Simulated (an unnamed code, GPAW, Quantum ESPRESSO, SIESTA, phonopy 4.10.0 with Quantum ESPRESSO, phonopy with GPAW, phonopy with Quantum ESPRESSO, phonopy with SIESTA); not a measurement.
## AgBiS3 (Pm-3m): frozen phonons in the unit cell

Aim: the zone-centre modes of AgBiS3 (Pm-3m) from the forces on displaced atoms, in more than one program.

Program: Quantum ESPRESSO 7.5. Level of theory: DFT LDA, scalar-relativistic, plane waves, JTH PAW pseudopotentials (first level). Results are calculated unless marked as measured.

The structure was built from a prototype and need not be the compound's stable phase.

## (1) The starting structure

Symmetry: Pm-3m, No. 221, cubic system. The conventional cell has a = 5.096 Å, b = 5.096 Å, c = 5.096 Å, α = 90.00°, β = 90.00°, γ = 90.00°. Nearest to Ag lie 12 S at 3.60 Å. Nearest to Bi lie 6 S at 2.55 Å. S has 2 Bi at 2.55 Å nearest. Farther neighbours and most contacts between anions are not listed.

## (2) A probe with smearing

A cheap run with smearing and empty bands tells whether the crystal has a gap, which sets the smearing width and the k meshes later on.

This step: DFT LDA, scalar-relativistic, plane waves, PAW; PAW set soft_1 (unnamed code).

input.yaml

```yaml
crystal:
  lattice:
    - [5.096, 0.0, 0.0]
    - [0.0, 5.096, 0.0]
    - [0.0, 0.0, 5.096]
  atoms:
    - { symbol: Ag, position: [0.0, 0.0, 0.0] }
    - { symbol: Bi, position: [0.5, 0.5, 0.5] }
    - { symbol: S, position: [0.5, 0.5, 0.0] }
    - { symbol: S, position: [0.5, 0.0, 0.5] }
    - { symbol: S, position: [0.0, 0.5, 0.5] }
kpoints:
  mp_grid: { grid: [4, 4, 4] }
hamiltonian:
  xc: lda
  pseudopotentials: { kind: paw, paw: { folder: soft_1 }, xc_functional: pbe }
scf:
  occupations: { method: gaussian, width: 0.1 }
output:
  forces: true
  stress: true
  eigenvalues: true
```

On the command line:

```
$ dft run input.yaml --threads 4 --pin off --max-ram 9216MiB --backend cpu --events-out ev --progress --plain --runs-dir out
```

Numbers of over 12 decimals in the logs are rounded to 6 here.

The log of the run:

```text
Engine: dft, aarch64-unknown-linux-gnu
Pseudopotentials: kind: paw
Pseudopotential: Ag, paw, valence charge 19, recommended cutoff 420 eV (normal), soft_1/Ag.paw
Pseudopotential: Bi, paw, valence charge 15, recommended cutoff 420 eV (normal), soft_1/Bi.paw
Pseudopotential: S, paw, valence charge 6, recommended cutoff 420 eV (normal), soft_1/S.paw
Functional definition: SPW92
  exchange = slater_x
  correlation = pw_c
Crystal: 5 atoms, lattice volume = 132.339 Å³
Basis set: ecut = 420 eV, 2553 PW (Γ)
Bands: 32, of which v1, the nominal top of the filled ones, is band 26 counted from 1 (25 counted from 0)
Symmetry: 48 space group operations
Space group: Pm-3m (ITA 221), of the structure as read, at distance tolerance 5.1e-5 Å
k-points: 10 of 64
Non-local potential: Ag, projectors of the file, l = 0: 3, l = 1: 2, l = 2: 2, l = 3: 1
Non-local potential: Bi, projectors of the file, l = 0: 2, l = 1: 2, l = 2: 2, l = 3: 1
[...]
--- Forces (eV/Å), atoms counted from 1 ---
  atom   1  Ag     0.00000000     0.00000000     0.00000000
  atom   2  Bi     0.00000000    -0.00000000     0.00000000
  atom   3  S     -0.00000000    -0.00000000     0.00000000
  atom   4  S     -0.00000000    -0.00000000     0.00000000
  atom   5  S      0.00000000     0.00000000    -0.00000000
  max |Σ_I F_I| component: 2.68e-29 eV/Å
--- Stress (GPa, compression-positive) ---
       -1.597004       0.000000       0.000000
        0.000000      -1.597004       0.000000
        0.000000       0.000000      -1.597004
  P = ⅓ Tr σ = -1.5970 GPa (-15.970 kbar)
--- Band table (eV; the first three rows and the last of 10) ---
  k-point 0: bands = [... 22 lower, 4.8072, 4.8072, 4.9131, 4.9131, 4.9131, 6.2254, 11.8701, 11.8701, ... 1 higher]
  k-point 1: bands = [... 22 lower, 4.5838, 4.5838, 4.8994, 4.9965, 4.9965, 7.2628, 11.0062, 11.9147, ... 1 higher]
  k-point 2: bands = [... 22 lower, 4.3208, 4.8878, 5.1163, 5.1163, 5.7772, 7.2514, 9.6340, 10.0625, ... 1 higher]
  k-point 9: bands = [... 22 lower, 4.5396, 5.9764, 5.9764, 5.9764, 6.2980, 7.2832, 7.2832, 7.2832, ... 1 higher]
[key lines of the parts left out:]
SCF converged after 7 iterations
Free energy (F): -22150.811755 eV
Fermi energy:    5.528406 eV
```

It took 0.8 s on 4 threads of Arm Neoverse V2, shared host; peak memory 0.4 GiB.

Worked out from the results:

```yaml
pressure: -1.597 GPa
volume_per_atom: 26.47 Å³
gap_on_the_k_mesh: 0 eV
```

No gap opens on this mesh, so smearing is kept; the start stands at -1.6 GPa.

## (3) The level's own cell, Quantum ESPRESSO LDA

A level has its own equilibrium cell, which is sought here; levels that aren't relaxed below take the first one's cell. Plane waves with JTH PAW potentials: the basis doesn't move with the atoms and converges with the cutoff.

This step: DFT LDA, scalar-relativistic, plane waves, JTH PAW pseudopotentials (Quantum ESPRESSO 7.5).

relax.py

```python
import os
import numpy as np
from ase.io import read, write
from ase.calculators.espresso import Espresso, EspressoProfile
from ase.constraints import FixSymmetry
from ase.optimize import BFGS
from ase.filters import FrechetCellFilter

def calculator(label):
    return Espresso(profile=EspressoProfile(command='mpirun -n 4 pw.x -nk 4', pseudo_dir=os.path.abspath('pseudo')), directory=label,
                    pseudopotentials={'Ag': 'Ag.upf', 'Bi': 'Bi.upf', 'S': 'S.upf'}, kpts=(8, 8, 8),
                    input_data=dict(ecutwfc=54.0, ecutrho=270.0, occupations='smearing', smearing='fd', degauss=0.00735, conv_thr=1e-10,
                                    mixing_beta=0.7, electron_maxstep=200, tprnfor=True, tstress=True))

atoms = read('POSCAR')
atoms.set_constraint(FixSymmetry(atoms, symprec=1e-3))
atoms.calc = calculator('relax')
opt = BFGS(FrechetCellFilter(atoms), trajectory='relax.traj')
if not opt.run(fmax=0.002, steps=80):
    raise RuntimeError('relaxation not converged')
print('cell', atoms.cell.cellpar().round(4), 'volume per atom', round(atoms.get_volume() / len(atoms), 4))
```

POSCAR

```
Ag Bi S 
 1.0000000000000000
     5.0960000000000001    0.0000000000000000    0.0000000000000000
     0.0000000000000000    5.0960000000000001    0.0000000000000000
     0.0000000000000000    0.0000000000000000    5.0960000000000001
 Ag  Bi  S  
   1   1   3
Direct
  0.0000000000000000  0.0000000000000000  0.0000000000000000
  0.5000000000000000  0.5000000000000000  0.5000000000000000
  0.5000000000000000  0.5000000000000000  0.0000000000000000
  0.5000000000000000  0.0000000000000000  0.5000000000000000
  0.0000000000000000  0.5000000000000000  0.5000000000000000
```

On the command line:

```
$ python relax.py
```

The log of the run:

```text
[clock times left out]
Step          Energy          fmax
BFGS:    0   -19323.865011        0.120658
BFGS:    1   -19323.865446        0.112546
BFGS:    2   -19323.867936        0.001579
cell [ 5.0699  5.0699  5.0699 90.     90.     90.    ] volume per atom 26.0638
```

Hardware: 4 MPI ranks.

The steps of the relaxation:

```tsv
step	energy less that of the first step (eV)	volume (Å³)
1	0.0000	132.34
2	-0.0004	132.20
3	-0.0029	130.32
```

```tsv
conventional cell, symmetrised	before	after	change
a (Å)	5.096	5.070	-0.5 %
b (Å)	5.096	5.070	-0.5 %
c (Å)	5.096	5.070	-0.5 %
volume (Å³/atom)	26.47	26.06	-1.5 %
```

The relaxed structure:

```cif
data_structure
_symmetry_space_group_name_H-M 'P 1'
_symmetry_Int_Tables_number 1
_cell_length_a 5.0699
_cell_length_b 5.0699
_cell_length_c 5.0699
_cell_angle_alpha 90.000
_cell_angle_beta 90.000
_cell_angle_gamma 90.000
_cell_volume 130.32
loop_
_atom_site_label
_atom_site_type_symbol
_atom_site_fract_x
_atom_site_fract_y
_atom_site_fract_z
_atom_site_occupancy
Ag1 Ag 0.00000 0.00000 0.00000 1
Bi2 Bi 0.50000 0.50000 0.50000 1
S3 S 0.50000 0.50000 0.00000 1
S4 S 0.50000 0.00000 0.50000 1
S5 S 0.00000 0.50000 0.50000 1
```

Worked out from the results:

```
volume per atom : 26.06 Å³
```

The cutoff is raised for this step, since the stress converges more slowly than the forces and a low one would shrink the cell.

## (4) Displaced cells, Quantum ESPRESSO LDA (own cell)

At the zone centre all cells move alike, so single atoms of the unit cell are moved, by 0.01 Å along the few directions that symmetry leaves unlike.

forces.py

```python
import os
import numpy as np
from ase.io import read, write
from ase.calculators.espresso import Espresso, EspressoProfile
from glob import glob

def calculator(label):
    return Espresso(profile=EspressoProfile(command='mpirun -n 4 pw.x -nk 4', pseudo_dir=os.path.abspath('pseudo')), directory=label,
                    pseudopotentials={'Ag': 'Ag.upf', 'Bi': 'Bi.upf', 'S': 'S.upf'}, kpts=(8, 8, 8),
                    input_data=dict(ecutwfc=40.0, ecutrho=200.0, occupations='smearing', smearing='fd', degauss=0.00735, conv_thr=1e-10,
                                    mixing_beta=0.7, electron_maxstep=200, tprnfor=True, tstress=False))

forces = []
for name in sorted(glob('POSCAR-*')):
    atoms = read(name, format='vasp')
    atoms.calc = calculator(name.replace('POSCAR', 'disp'))
    forces.append(atoms.get_forces())
    print(name, 'energy', round(atoms.get_potential_energy(), 6), 'eV  largest force', round(float(abs(forces[-1]).max()), 5), 'eV/A', flush=True)
np.save('forces.npy', np.array(forces))
```

POSCAR

```
Ag Bi S 
 1.0000000000000000
     5.0699357000000012    0.0000000000000000    0.0000000000000000
     0.0000000000000000    5.0699357000000012    0.0000000000000000
     0.0000000000000000    0.0000000000000000    5.0699357000000012
 Ag  Bi  S  
   1   1   3
Direct
  0.0000000000000000  0.0000000000000000  0.0000000000000000
  0.5000000000000000  0.5000000000000000  0.5000000000000000
  0.5000000000000000  0.5000000000000000  0.0000000000000000
  0.5000000000000000  0.0000000000000000  0.5000000000000000
  0.0000000000000000  0.5000000000000000  0.5000000000000000
```

displace.py

```python
import phonopy
from phonopy.interface.calculator import read_crystal_structure, write_supercells_with_displacements

cell, info = read_crystal_structure('POSCAR', interface_mode='vasp')
ph = phonopy.Phonopy(cell, supercell_matrix=[1, 1, 1], primitive_matrix='P')
ph.generate_displacements(distance=0.01)
write_supercells_with_displacements('vasp', ph.supercell, ph.supercells_with_displacements)
ph.save('phonopy_disp.yaml')
print(len(ph.supercells_with_displacements), 'displaced supercells of', len(ph.supercell), 'atoms')
```

On the command line:

```
$ python displace.py
$ python forces.py
```

The log of the run:

```text
POSCAR-001 energy -19323.83257 eV  largest force 0.01735 eV/A
POSCAR-002 energy -19323.832182 eV  largest force 0.08505 eV/A
POSCAR-003 energy -19323.832278 eV  largest force 0.07046 eV/A
```

Hardware: 4 MPI ranks.

The largest force components lie between 0.017 and 0.085 eV/Å. The forces are taken at 40 Ry, well under the cutoff of the relaxation, so they carry a larger basis error.

## (5) Force constants by phonopy, Quantum ESPRESSO LDA (own cell)

Forces over shifts give the constants, symmetry fills in the rest, and the drift of the forces is removed so that the acoustic modes vanish at Γ.

phonons.py

```python
import numpy as np
import phonopy

ph = phonopy.load('phonopy_disp.yaml', produce_fc=False, is_nac=False)
f = np.load('forces.npy')
ph.forces = f - f.mean(axis=1, keepdims=True)
ph.produce_force_constants()
ph.symmetrize_force_constants()
ph.run_qpoints([[0, 0, 0]])
print('THz', np.round(ph.qpoints.frequencies[0], 3))
ph.set_irreps([0, 0, 0], degeneracy_tolerance=0.05)
ph.show_irreps()
```

On the command line:

```
$ python phonons.py
```

The log of the run:

```text
THz [-3.993 -3.993 -3.993 -3.78  -3.78  -3.78  -1.433 -1.433 -1.433 -0.
  0.     0.     9.229  9.229  9.229]

-------------------------------
  Irreducible representations
-------------------------------
q-point: [0. 0. 0.]
Point group: m-3m
Point group at q-point: m-3m

Original rotation matrices:

     1         2         3         4         5         6
 --------  --------  --------  --------  --------  --------
  1  0  0  -1  0  0   0 -1  0   0  1  0  -1  0  0   1  0  0
  0  1  0   0 -1  0   1  0  0  -1  0  0   0 -1  0   0  1  0
  0  0  1   0  0 -1   0  0  1   0  0 -1   0  0  1   0  0 -1

     7         8         9        10        11        12
 --------  --------  --------  --------  --------  --------
  0  1  0   0 -1  0   1  0  0  -1  0  0   0 -1  0   0  1  0
 -1  0  0   1  0  0   0 -1  0   0  1  0  -1  0  0   1  0  0
  0  0  1   0  0 -1   0  0 -1   0  0  1   0  0 -1   0  0  1

    13        14        15        16        17        18
 --------  --------  --------  --------  --------  --------
 -1  0  0   1  0  0   0  1  0   0 -1  0   0  0  1   0  0 -1
  0  1  0   0 -1  0   1  0  0  -1  0  0   1  0  0  -1  0  0
  0  0 -1   0  0  1   0  0 -1   0  0  1   0  1  0   0 -1  0

    19        20        21        22        23        24
 --------  --------  --------  --------  --------  --------
  0  0  1   0  0 -1   0  0  1   0  0 -1   0  0  1   0  0 -1
  0 -1  0   0  1  0  -1  0  0   1  0  0   0  1  0   0 -1  0
  1  0  0  -1  0  0   0 -1  0   0  1  0  -1  0  0   1  0  0

    25        26        27        28        29        30
 --------  --------  --------  --------  --------  --------
  0  0 -1   0  0  1   0  0 -1   0  0  1   0  0 -1   0  0  1
  1  0  0  -1  0  0   0 -1  0   0  1  0  -1  0  0   1  0  0
  0 -1  0   0  1  0  -1  0  0   1  0  0   0  1  0   0 -1  0

    31        32        33        34        35        36
 --------  --------  --------  --------  --------  --------
  0  0 -1   0  0  1   0  1  0   0 -1  0   1  0  0  -1  0  0
[...]
37        38        39        40        41        42
 --------  --------  --------  --------  --------  --------
[...]
43        44        45        46        47        48
 --------  --------  --------  --------  --------  --------
[...]
Transformation matrix:

 1.000  0.000  0.000
 0.000  1.000  0.000
 0.000  0.000  1.000

Rotation matrices after transformation matrix:

     E         i        C4        S4       C4^2       sgh
 --------  --------  --------  --------  --------  --------
[...]
C4        S4       C4^2       sgh       C2        sgd
 --------  --------  --------  --------  --------  --------
[...]
C4^2       sgh       C2        sgd       C3        S6
 --------  --------  --------  --------  --------  --------
[...]
C2        sgd       C3        S6        C4        S4
 --------  --------  --------  --------  --------  --------
[...]
C3        S6        C2        sgd       C3        S6
 --------  --------  --------  --------  --------  --------
[...]
C4        S4        C3        S6        C4        S4
 --------  --------  --------  --------  --------  --------
[...]
0  1  0   0 -1  0   0  0  1   0  0 -1   0  0  1   0  0 -1
  1  0  0  -1  0  0   1  0  0  -1  0  0   0 -1  0   0  1  0

    C3        S6        C2        sgd       C3        S6
 --------  --------  --------  --------  --------  --------
  0 -1  0   0  1  0  -1  0  0   1  0  0   0 -1  0   0  1  0
  0  0  1   0  0 -1   0  0  1   0  0 -1   0  0 -1   0  0  1
 -1  0  0   1  0  0   0  1  0   0 -1  0   1  0  0  -1  0  0

    C2        sgd       C3        S6        C4        S4
 --------  --------  --------  --------  --------  --------
 -1  0  0   1  0  0   0  1  0   0 -1  0   1  0  0  -1  0  0
  0  0 -1   0  0  1   0  0 -1   0  0  1   0  0 -1   0  0  1
  0 -1  0   0  1  0  -1  0  0   1  0  0   0  1  0   0 -1  0

Character table:

  1 (  -3.993): T1u
    ( 3,   0.0) ( 3, 180.0) ( 1,   0.0) ( 1, 180.0) ( 1, 180.0) ( 1,   0.0)
    ( 1,   0.0) ( 1, 180.0) ( 1, 180.0) ( 1,   0.0) ( 1, 180.0) ( 1,   0.0)
    ( 1, 180.0) ( 1,   0.0) ( 1, 180.0) ( 1,   0.0) ( 0,   0.0) ( 0,   0.0)
    ( 1, 180.0) ( 1,   0.0) ( 0,   0.0) ( 0,   0.0) ( 1,   0.0) ( 1, 180.0)
    ( 0,   0.0) ( 0,   0.0) ( 1, 180.0) ( 1,   0.0) ( 0,   0.0) ( 0,   0.0)
    ( 1,   0.0) ( 1, 180.0) ( 0,   0.0) ( 0,   0.0) ( 1,   0.0) ( 1, 180.0)
    ( 0,   0.0) ( 0,   0.0) ( 1, 180.0) ( 1,   0.0) ( 0,   0.0) ( 0,   0.0)
    ( 1, 180.0) ( 1,   0.0) ( 0,   0.0) ( 0,   0.0) ( 1,   0.0) ( 1, 180.0)

  4 (  -3.780): T2u
    ( 3,   0.0) ( 3, 180.0) ( 1, 180.0) ( 1,   0.0) ( 1, 180.0) ( 1,   0.0)
    ( 1, 180.0) ( 1,   0.0) ( 1, 180.0) ( 1,   0.0) ( 1,   0.0) ( 1, 180.0)
    ( 1, 180.0) ( 1,   0.0) ( 1,   0.0) ( 1, 180.0) ( 0,   0.0) ( 0,   0.0)
    ( 1,   0.0) ( 1, 180.0) ( 0,   0.0) ( 0,   0.0) ( 1, 180.0) ( 1,   0.0)
    ( 0,   0.0) ( 0,   0.0) ( 1,   0.0) ( 1, 180.0) ( 0,   0.0) ( 0,   0.0)
    ( 1, 180.0) ( 1,   0.0) ( 0,   0.0) ( 0,   0.0) ( 1, 180.0) ( 1,   0.0)
    ( 0,   0.0) ( 0,   0.0) ( 1,   0.0) ( 1, 180.0) ( 0,   0.0) ( 0,   0.0)
    ( 1,   0.0) ( 1, 180.0) ( 0,   0.0) ( 0,   0.0) ( 1, 180.0) ( 1,   0.0)

  7 (  -1.433): T1u
[...]
10 (   0.000): T1u
[...]
13 (   9.229): T1u
    ( 3,   0.0) ( 3, 180.0) ( 1,   0.0) ( 1, 180.0) ( 1, 180.0) ( 1,   0.0)
    ( 1,   0.0) ( 1, 180.0) ( 1, 180.0) ( 1,   0.0) ( 1, 180.0) ( 1,   0.0)
    ( 1, 180.0) ( 1,   0.0) ( 1, 180.0) ( 1,   0.0) ( 0,   0.0) ( 0,   0.0)
    ( 1, 180.0) ( 1,   0.0) ( 0,   0.0) ( 0,   0.0) ( 1,   0.0) ( 1, 180.0)
    ( 0,   0.0) ( 0,   0.0) ( 1, 180.0) ( 1,   0.0) ( 0,   0.0) ( 0,   0.0)
    ( 1,   0.0) ( 1, 180.0) ( 0,   0.0) ( 0,   0.0) ( 1,   0.0) ( 1, 180.0)
    ( 0,   0.0) ( 0,   0.0) ( 1, 180.0) ( 1,   0.0) ( 0,   0.0) ( 0,   0.0)
    ( 1, 180.0) ( 1,   0.0) ( 0,   0.0) ( 0,   0.0) ( 1,   0.0) ( 1, 180.0)
```

Numbers from this step:

* highest optical zone-centre mode (no LO-TO term): 307.8 cm⁻¹
* lowest optical zone-centre mode: -133.2 cm⁻¹

No LO-TO term; unit eigenvectors of the mass-weighted matrix. The modes at Γ (shares of kinetic energy by element, %) (negative means imaginary):

```tsv
mode	frequency (cm⁻¹)	symmetry	Ag %	Bi %	S %
1	-133.2	T1u	17	4	79
2	-133.2	T1u	17	4	79
3	-133.2	T1u	17	4	79
4	-126.1	T2u	0	0	100
5	-126.1	T2u	0	0	100
6	-126.1	T2u	0	0	100
7	-47.8	T1u	57	36	8
8	-47.8	T1u	57	36	8
9	-47.8	T1u	56	36	8
10	0.0	T1u	26	51	23
11	0.0	T1u	26	51	23
12	0.0	T1u	26	51	23
13	307.8	T1u	0	10	90
14	307.8	T1u	0	10	90
15	307.8	T1u	0	10	90
```

Displacements in mode 3 (-133.2 cm⁻¹), the largest set to 1:
```
Ag1  0.01 -0.01 -0.36
Bi2  0.00  0.00 -0.12
S3  -0.03  0.04  0.03
S4  -0.03  0.00  1.00
S5   0.00  0.04  1.00
```

Displacements in mode 9 (-47.8 cm⁻¹), the largest set to 1:
```
Ag1  0.77 -0.11  1.00
Bi2 -0.44  0.06 -0.57
S3   0.30 -0.04 -0.42
S4   0.30  0.05  0.39
S5  -0.32 -0.04  0.39
```

The lowest optical mode at Γ is imaginary, 133i cm⁻¹.

## (6) The level's own cell, SIESTA LDA SZP

A level has its own equilibrium cell, which is sought here; levels that aren't relaxed below take the first one's cell. Strictly confined atomic orbitals (SZP) keep the basis small; forces then carry an error of the basis and a ripple from the real-space grid.

This step: DFT LDA, numerical atomic orbitals (SZP), PseudoDojo norm-conserving pseudopotentials converted to PSML (SIESTA 5.4.2).

relax.py

```python
import os
import numpy as np
from ase.io import read, write
from ase.units import Rydberg
from ase.calculators.siesta import Siesta
from ase.calculators.siesta.parameters import Species
from ase.constraints import FixSymmetry
from ase.optimize import BFGS
from ase.filters import FrechetCellFilter

def calculator(label):
    return Siesta(label='siesta', directory=label, command='mpirun -n 4 siesta < PREFIX.fdf > PREFIX.out', xc='PW92', basis_set='SZP',
                  energy_shift=0.002 * Rydberg, mesh_cutoff=800 * Rydberg, spin='non-polarized', pseudo_path=os.path.abspath('pseudo'), symlink_pseudos=True,
                  species=[Species(symbol=e, basis_set='SZP', pseudopotential=e + '.psml') for e in ['Ag', 'Bi', 'S']],
                  fdf_arguments={'kgrid.MonkhorstPack': ['8 0 0 0.0', '0 8 0 0.0', '0 0 8 0.0'], 'SCF.DM.Tolerance': 1e-6, 'MaxSCFIterations': 200, 'SCF.MustConverge': True,
                                 'ElectronicTemperature': '0.1 eV', 'SCF.Mixer.Weight': 0.2, 'SCF.Mixer.History': 8, 'Diag.ParallelOverK': True,
                                 'Grid.CellSampling': ['0.5 0.5 0.0', '0.5 0.0 0.5', '0.0 0.5 0.5']})

atoms = read('POSCAR')
atoms.set_constraint(FixSymmetry(atoms, symprec=1e-3))
atoms.calc = calculator('relax')
opt = BFGS(FrechetCellFilter(atoms), trajectory='relax.traj')
if not opt.run(fmax=0.002, steps=80):
    raise RuntimeError('relaxation not converged')
print('cell', atoms.cell.cellpar().round(4), 'volume per atom', round(atoms.get_volume() / len(atoms), 4))
```

POSCAR is that of step 4.

On the command line:

```
$ python relax.py
```

The log of the run:

```text
[clock times left out]
Step          Energy          fmax
BFGS:    0    -7342.673572        0.712475
BFGS:    1    -7342.694454        0.656762
BFGS:    2    -7342.821587        0.069106
BFGS:    3    -7342.823171        0.006787
BFGS:    4    -7342.823184        0.000099
cell [ 5.22  5.22  5.22 90.   90.   90.  ] volume per atom 28.4467
```

The steps of the relaxation:

```tsv
step	energy less that of the first step (eV)	volume (Å³)
1	0.0000	130.32
2	-0.0209	131.12
3	-0.1480	140.90
4	-0.1496	142.10
5	-0.1496	142.23
```

```tsv
conventional cell, symmetrised	before	after	change
a (Å)	5.070	5.220	+3.0 %
b (Å)	5.070	5.220	+3.0 %
c (Å)	5.070	5.220	+3.0 %
volume (Å³/atom)	26.06	28.45	+9.1 %
```

The relaxed structure:

```
CELL_PARAMETERS angstrom
5.21996 0.00000 0.00000
0.00000 5.21996 0.00000
0.00000 0.00000 5.21996
ATOMIC_POSITIONS crystal
Ag 0.00000 0.00000 0.00000
Bi 0.50000 0.50000 0.50000
S 0.50000 0.50000 0.00000
S 0.50000 0.00000 0.50000
S 0.00000 0.50000 0.50000
```

Worked out from the results:

```yaml
volume_per_atom: 28.45 Å³
```

Its volume is 9.1 % above that of the first level, more than one functional should allow: the basis or the potentials of one of the two are at fault.

[end of part 1 of 2]

[Host names and launcher messages were left out of these logs when they were recorded.]

[Logs are printed without paths, hosts, clocks, repeated set-up lines and the standing remarks that a program may print on its own settings, such as how far it seeks lower states.]

[Hosts, paths, dates, database ids (printed as entryN), source tags and the programs' standing remarks are cut or masked in the printed files.]
